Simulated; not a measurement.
# Ab initio dynamics of molten K2Si2O5 (108 atoms), part 2 of 5

What local order and mobility does K2Si2O5 (108 atoms) show in DFT dynamics?

Kohn-Sham DFT, PBE, PAW (set soft_2), plane waves.

The cell: 24 K, 60 O and 24 Si. The Brillouin zone is sampled at Γ only, in a cell whose shortest periodic width is 13 Å.

So far. Step 3 (Melting at 3000 K): Over the second half of 870 fs the temperature averages 3085 K with swings of 242 K r.m.s. From first frame to last O has the largest mean square displacement, 7.5 Å² at the end; the farthest move is 6.63 Å. By the end of the lags followed (0.43 ps), the least mobile element has a mean square displacement of 2.1 Å², too little over such short lags to show that the memory of the start is lost. The run spans 0.87 ps, too short for its means to be equilibrium values.

### 4. Brought to 1350 K

A Langevin thermostat brings the cell to the temperature of interest.

File input.yaml:

```yaml
crystal:
  lattice:
    - [12.5191, 0.0, 0.0]
    - [0.0, 12.5191, 0.0]
    - [0.0, 0.0, 12.5191]
  atoms:
    - { symbol: K, position: [0.8817, 0.30411, 0.68214] }
    - { symbol: K, position: [0.01128, 0.97463, 0.80789] }
    - { symbol: K, position: [0.96095, 0.08032, 0.06445] }
    - { symbol: K, position: [0.34892, 0.45597, 0.90089] }
    - { symbol: K, position: [0.17026, 0.31698, 0.56708] }
    - { symbol: K, position: [0.42549, 0.59261, 0.66291] }
    - { symbol: K, position: [0.26496, 0.89764, 0.93313] }
    - { symbol: K, position: [0.85928, 0.4828, 0.55783] }
    - { symbol: K, position: [0.67085, 0.69703, 0.19101] }
    - { symbol: K, position: [0.68417, 0.12509, 0.2833] }
    - { symbol: K, position: [0.29741, 0.02604, 0.36154] }
    - { symbol: K, position: [0.36274, 0.65999, 0.35881] }
    - { symbol: K, position: [0.6714, 0.0827, 0.90411] }
    - { symbol: K, position: [0.57517, 0.77616, 0.50017] }
    - { symbol: K, position: [0.49968, 0.83295, 0.01711] }
    - { symbol: K, position: [0.84324, 0.31399, 0.12942] }
    - { symbol: K, position: [0.78169, 0.78309, 0.68827] }
    - { symbol: K, position: [0.75202, 0.0092, 0.60609] }
    - { symbol: K, position: [0.67498, 0.50342, 0.27875] }
    - { symbol: K, position: [0.31569, 0.44991, 0.1985] }
    - { symbol: K, position: [0.4137, 0.23855, 0.71974] }
    - { symbol: K, position: [0.52432, 0.02624, 0.10194] }
    - { symbol: K, position: [0.12229, 0.25851, 0.85177] }
    - { symbol: K, position: [0.04759, 0.65652, 0.26769] }
    - { symbol: O, position: [0.91532, 0.68125, 0.03294] }
    - { symbol: O, position: [0.11664, 0.46001, 0.80305] }
    - { symbol: O, position: [0.48802, 0.13339, 0.3551] }
    - { symbol: O, position: [0.20064, 0.90515, 0.70828] }
    - { symbol: O, position: [0.75424, 0.55163, 0.05687] }
    - { symbol: O, position: [0.53596, 0.32854, 0.4204] }
    - { symbol: O, position: [0.04724, 0.5982, 0.65907] }
    - { symbol: O, position: [0.45527, 0.92998, 0.83445] }
    - { symbol: O, position: [0.67163, 0.17176, 0.49876] }
    - { symbol: O, position: [0.56733, 0.36053, 0.6286] }
    - { symbol: O, position: [0.33122, 0.62363, 0.02323] }
    - { symbol: O, position: [0.06741, 0.77719, 0.48904] }
    - { symbol: O, position: [0.92885, 0.46548, 0.97166] }
    - { symbol: O, position: [0.87036, 0.40661, 0.82181] }
    - { symbol: O, position: [0.12532, 0.58166, 0.45553] }
    - { symbol: O, position: [0.92052, 0.02165, 0.38048] }
    - { symbol: O, position: [0.97614, 0.86381, 0.06865] }
    - { symbol: O, position: [0.27614, 0.0167, 0.57511] }
    - { symbol: O, position: [0.54041, 0.72825, 0.82803] }
    - { symbol: O, position: [0.86422, 0.79704, 0.27019] }
    - { symbol: O, position: [0.59561, 0.24248, 0.13673] }
    - { symbol: O, position: [0.80561, 0.99676, 0.2045] }
    - { symbol: O, position: [0.48789, 0.2321, 0.93846] }
    - { symbol: O, position: [0.65815, 0.5201, 0.83954] }
    - { symbol: O, position: [0.1307, 0.15209, 0.39509] }
    - { symbol: O, position: [0.85059, 0.85237, 0.89234] }
    - { symbol: O, position: [0.68669, 0.18142, 0.7051] }
    - { symbol: O, position: [0.42634, 0.8052, 0.6596] }
    - { symbol: O, position: [0.15213, 0.04998, 0.97382] }
    - { symbol: O, position: [0.17354, 0.64933, 0.79892] }
    - { symbol: O, position: [0.25869, 0.50543, 0.63437] }
    - { symbol: O, position: [0.74906, 0.69708, 0.91956] }
    - { symbol: O, position: [0.44935, 0.56877, 0.21077] }
    - { symbol: O, position: [0.18887, 0.84529, 0.27899] }
    - { symbol: O, position: [0.95591, 0.25956, 0.44021] }
    - { symbol: O, position: [0.76515, 0.81433, 0.46844] }
    - { symbol: O, position: [0.60678, 0.85108, 0.67841] }
    - { symbol: O, position: [0.27384, 0.82243, 0.49093] }
    - { symbol: O, position: [0.99839, 0.18567, 0.25257] }
    - { symbol: O, position: [0.65253, 0.87332, 0.87051] }
    - { symbol: O, position: [0.9093, 0.51111, 0.16863] }
    - { symbol: O, position: [0.72067, 0.38405, 0.48931] }
    - { symbol: O, position: [0.91533, 0.66395, 0.45284] }
    - { symbol: O, position: [0.15232, 0.57661, 0.13525] }
    - { symbol: O, position: [0.51244, 0.4378, 0.0063] }
    - { symbol: O, position: [0.27518, 0.09772, 0.81157] }
    - { symbol: O, position: [0.29992, 0.95588, 0.12864] }
    - { symbol: O, position: [0.08742, 0.0853, 0.66409] }
    - { symbol: O, position: [0.76171, 0.8442, 0.08946] }
    - { symbol: O, position: [0.16132, 0.33604, 0.24952] }
    - { symbol: O, position: [0.96838, 0.62159, 0.84115] }
    - { symbol: O, position: [0.98527, 0.81319, 0.70671] }
    - { symbol: O, position: [0.19137, 0.12743, 0.16447] }
    - { symbol: O, position: [0.85037, 0.18292, 0.91014] }
    [... 24 atom lines left out ...]
    - { symbol: Si, position: [0.88589, 0.78742, 0.4221] }
    - { symbol: Si, position: [0.16035, 0.55302, 0.71785] }
    - { symbol: Si, position: [0.64525, 0.65376, 0.86884] }
    - { symbol: Si, position: [0.20391, 0.04857, 0.69139] }
    - { symbol: Si, position: [0.56764, 0.27879, 0.02879] }
    - { symbol: Si, position: [0.17921, 0.80441, 0.40181] }
kpoints:
  mp_grid: { grid: [1, 1, 1] }
hamiltonian:
  xc: pbe
scf:
  occupations: { method: fermi_dirac, width: 0.116 }
output:
  forces: true
md:
  timestep: 1.5
  n_steps: 420
  ensemble: nvt_langevin
  temperature: 1350
  initial_velocities: maxwell_boltzmann
  seed: 5813
```

Launch:

```sh
> dft run input.yaml --threads 32 --pin off --max-ram 143360MiB --backend cuda --events-out ev --progress --plain --runs-dir out
```

Numbers of over 12 decimals in the logs are rounded to 6 here.

The program printed:

```text
[...]
Crystal: 108 atoms, lattice volume = 1962.092 Å³
Basis set: ecut = 420 eV, 38401 PW (Γ), exchange–correlation on 180×180×180 points (8 copies of the dense FFT grid, shifted against one another)
Bands: 447, of which v1, the nominal top of the filled ones, is band 336 counted from 1 (335 counted from 0)
Symmetry: 1 space group operations
k-points: 1
[...]
SCF iter   1: F=—  HF=-86257.323700 eV  |F-HF|=—  |Δ(HF+E_count)|=         —  Δρ=7.83e-3  dr2=2.82e0  ethr=1.77e-3  ⟨swp⟩=5.0  Hψ=1895  notcnv=0  defer=91
[...]
SCF iter   2: F=—  HF=-86257.707164 eV  |F-HF|=—  |Δ(HF+E_count)|=   3.83e-1  Δρ=1.33e-2  dr2=8.87e0  ethr=4.20e-4  ⟨swp⟩=3.0  Hψ=796  notcnv=0  defer=94  recentre
[...]
SCF iter  15: F=-86257.086336 eV  HF=-86257.086336 eV  |F-HF|=2.62e-8  |Δ(HF+E_count)|=   2.37e-8  Δρ=1.17e-6  dr2=4.57e-8  ethr=1.49e-11  ⟨swp⟩=3.0  Hψ=1108  notcnv=0
SCF 1 converged in 15 iterations: F = -86257.086336 eV  dr2 = 4.57e-8
[...]
md step     0: t =     0.00 fs  T =  1337.5 K  F+E_penalty+E_count = -86257.08633575 eV  E_kin = 18.671607 eV  (15 SCF iters)
[... from here on, the SCF cycles and remarks between the steps are left out ...]
md step    20: t =    30.00 fs  T =  2106.9 K  F+E_penalty+E_count = -86271.86468475 eV  E_kin = 29.413116 eV  (15 SCF iters)
md step    45: t =    67.50 fs  T =  1964.0 K  F+E_penalty+E_count = -86277.88406658 eV  E_kin = 27.417805 eV  (9 SCF iters)
md step    70: t =   105.00 fs  T =  1897.5 K  F+E_penalty+E_count = -86282.48258295 eV  E_kin = 26.489159 eV  (16 SCF iters)
md step    95: t =   142.50 fs  T =  1719.5 K  F+E_penalty+E_count = -86286.58231516 eV  E_kin = 24.004605 eV  (10 SCF iters)
md step   120: t =   180.00 fs  T =  1528.4 K  F+E_penalty+E_count = -86288.13377275 eV  E_kin = 21.337003 eV  (15 SCF iters)
md step   145: t =   217.50 fs  T =  1562.3 K  F+E_penalty+E_count = -86289.83190958 eV  E_kin = 21.809964 eV  (11 SCF iters)
md step   170: t =   255.00 fs  T =  1423.6 K  F+E_penalty+E_count = -86290.70187548 eV  E_kin = 19.873091 eV  (15 SCF iters)
md step   195: t =   292.50 fs  T =  1214.3 K  F+E_penalty+E_count = -86289.16847992 eV  E_kin = 16.951186 eV  (11 SCF iters)
md step   220: t =   330.00 fs  T =  1370.8 K  F+E_penalty+E_count = -86292.81266736 eV  E_kin = 19.136043 eV  (15 SCF iters)
md step   245: t =   367.50 fs  T =  1405.1 K  F+E_penalty+E_count = -86290.94633337 eV  E_kin = 19.615987 eV  (11 SCF iters)
md step   270: t =   405.00 fs  T =  1415.4 K  F+E_penalty+E_count = -86293.78277676 eV  E_kin = 19.758658 eV  (13 SCF iters)
md step   295: t =   442.50 fs  T =  1217.3 K  F+E_penalty+E_count = -86291.08830410 eV  E_kin = 16.993755 eV  (10 SCF iters)
md step   315: t =   472.50 fs  T =  1293.4 K  F+E_penalty+E_count = -86292.03137112 eV  E_kin = 18.056389 eV  (8 SCF iters)
md step   320: t =   480.00 fs  T =  1217.3 K  F+E_penalty+E_count = -86291.18987789 eV  E_kin = 16.993988 eV  (10 SCF iters)
md step   325: t =   487.50 fs  T =  1231.1 K  F+E_penalty+E_count = -86291.41734570 eV  E_kin = 17.185677 eV  (8 SCF iters)
md step   330: t =   495.00 fs  T =  1428.9 K  F+E_penalty+E_count = -86293.04035875 eV  E_kin = 19.947704 eV  (13 SCF iters)
md step   335: t =   502.50 fs  T =  1367.1 K  F+E_penalty+E_count = -86292.03242495 eV  E_kin = 19.084692 eV  (11 SCF iters)
md step   340: t =   510.00 fs  T =  1365.4 K  F+E_penalty+E_count = -86292.01290822 eV  E_kin = 19.061190 eV  (14 SCF iters)
md step   345: t =   517.50 fs  T =  1474.1 K  F+E_penalty+E_count = -86292.93200054 eV  E_kin = 20.578599 eV  (10 SCF iters)
md step   350: t =   525.00 fs  T =  1511.6 K  F+E_penalty+E_count = -86293.36824420 eV  E_kin = 21.101758 eV  (13 SCF iters)
md step   355: t =   532.50 fs  T =  1393.8 K  F+E_penalty+E_count = -86290.93998288 eV  E_kin = 19.457283 eV  (11 SCF iters)
md step   360: t =   540.00 fs  T =  1239.8 K  F+E_penalty+E_count = -86288.65896862 eV  E_kin = 17.307411 eV  (13 SCF iters)
md step   365: t =   547.50 fs  T =  1206.6 K  F+E_penalty+E_count = -86288.77655587 eV  E_kin = 16.844674 eV  (9 SCF iters)
[...]
md step   390: t =   585.00 fs  T =  1414.2 K  F+E_penalty+E_count = -86290.30955123 eV  E_kin = 19.742640 eV  (11 SCF iters)
md step   395: t =   592.50 fs  T =  1406.6 K  F+E_penalty+E_count = -86290.37541366 eV  E_kin = 19.636845 eV  (8 SCF iters)
md step   400: t =   600.00 fs  T =  1425.5 K  F+E_penalty+E_count = -86290.16091561 eV  E_kin = 19.900748 eV  (11 SCF iters)
md step   405: t =   607.50 fs  T =  1525.3 K  F+E_penalty+E_count = -86291.11970861 eV  E_kin = 21.293352 eV  (8 SCF iters)
md step   410: t =   615.00 fs  T =  1445.8 K  F+E_penalty+E_count = -86290.37097941 eV  E_kin = 20.182835 eV  (14 SCF iters)
md step   415: t =   622.50 fs  T =  1274.2 K  F+E_penalty+E_count = -86289.32576084 eV  E_kin = 17.788320 eV  (11 SCF iters)
md step   419: t =   628.50 fs  T =  1384.2 K  F+E_penalty+E_count = -86291.06367893 eV  E_kin = 19.323025 eV  (11 SCF iters)
md step   420: t =   630.00 fs  T =  1386.1 K  F+E_penalty+E_count = -86291.22146740 eV  E_kin = 19.349704 eV  (13 SCF iters)
SCF converged after 13 iterations
Free energy (F): -86291.221467 eV
[...]
Internal energy: -86290.855878 eV  (E = F + TS)
E sigma→0 (E₀):  -86291.038673 eV
Entropy (-TS):   -0.365590 eV (-3.385 meV/atom)
Fermi energy:    4.595853 eV
[...]
--- Forces (eV/Å), atoms counted from 1 ---
[... 108 lines of forces left out ...]
  max |Σ_I F_I| component: 1.22e-4 eV/Å
--- MD trajectory: 420 steps, t = 0.0 → 630.0 fs ---
[...]
```

The job ended after 3.3 min (1 × NVIDIA GB200 with 32 threads of Arm Neoverse V2, shared host; peak memory 1.5 GiB).

That memory is the host's.

Rows from the run:

```
time (fs)  T (K)  potential (meV/atom)
      0.0   1338                   0.0
     45.0   1765                -150.2
     82.5   1799                -182.6
    127.5   1600                -240.9
    165.0   1727                -293.1
    210.0   1499                -290.8
    255.0   1424                -311.3
    292.5   1214                -297.1
    337.5   1393                -333.3
    375.0   1344                -325.6
    420.0   1189                -311.8
    465.0   1187                -314.4
    502.5   1367                -323.6
    547.5   1207                -293.4
    585.0   1414                -307.6
    630.0   1386                -316.1
```

Mean square displacement from the first frame to the last: K 2.1 Å², O 1.5 Å², Si 0.86 Å².

The mean square displacement by time lag:

```
time lag (fs)  K (Å²)  O (Å²)  Si (Å²)
            2  2.0e-4  5.3e-4   3.0e-4
           14  0.0156  0.0359   0.0195
           27  0.0581   0.102   0.0498
           40   0.120   0.168   0.0767
           52   0.184   0.221   0.0967
           66   0.261   0.267    0.115
           80   0.338   0.306    0.134
           92   0.403   0.336    0.151
          105   0.470   0.366    0.173
          118   0.531   0.393    0.195
          132   0.584   0.418    0.215
          144   0.628   0.439    0.228
          158   0.674   0.459    0.240
          171   0.718   0.480    0.251
          183   0.758   0.496    0.262
          196   0.804   0.511    0.273
          210   0.852   0.524    0.282
          224   0.900   0.537    0.291
          236   0.943   0.548    0.300
          249   0.990   0.564    0.311
          262    1.03   0.582    0.323
          274    1.07   0.598    0.336
          288    1.11   0.618    0.349
          302    1.14   0.639    0.363
          315    1.17   0.666    0.378
```

Over the second half of 630 fs the temperature averages 1353 K with swings of 103 K r.m.s. From first frame to last K has the largest mean square displacement, 2.1 Å² at the end; the farthest move is 2.74 Å. The run spans 0.63 ps, too short for its means to be equilibrium values.

[end of part 2 of 5]

[Logs are printed without paths, hosts, clocks, repeated set-up lines and the standing remarks that a program may print on its own settings, such as how far it seeks lower states.]

[Hosts, paths, dates, database ids (printed as entryN), source tags and the programs' standing remarks are cut or masked in the printed files.]
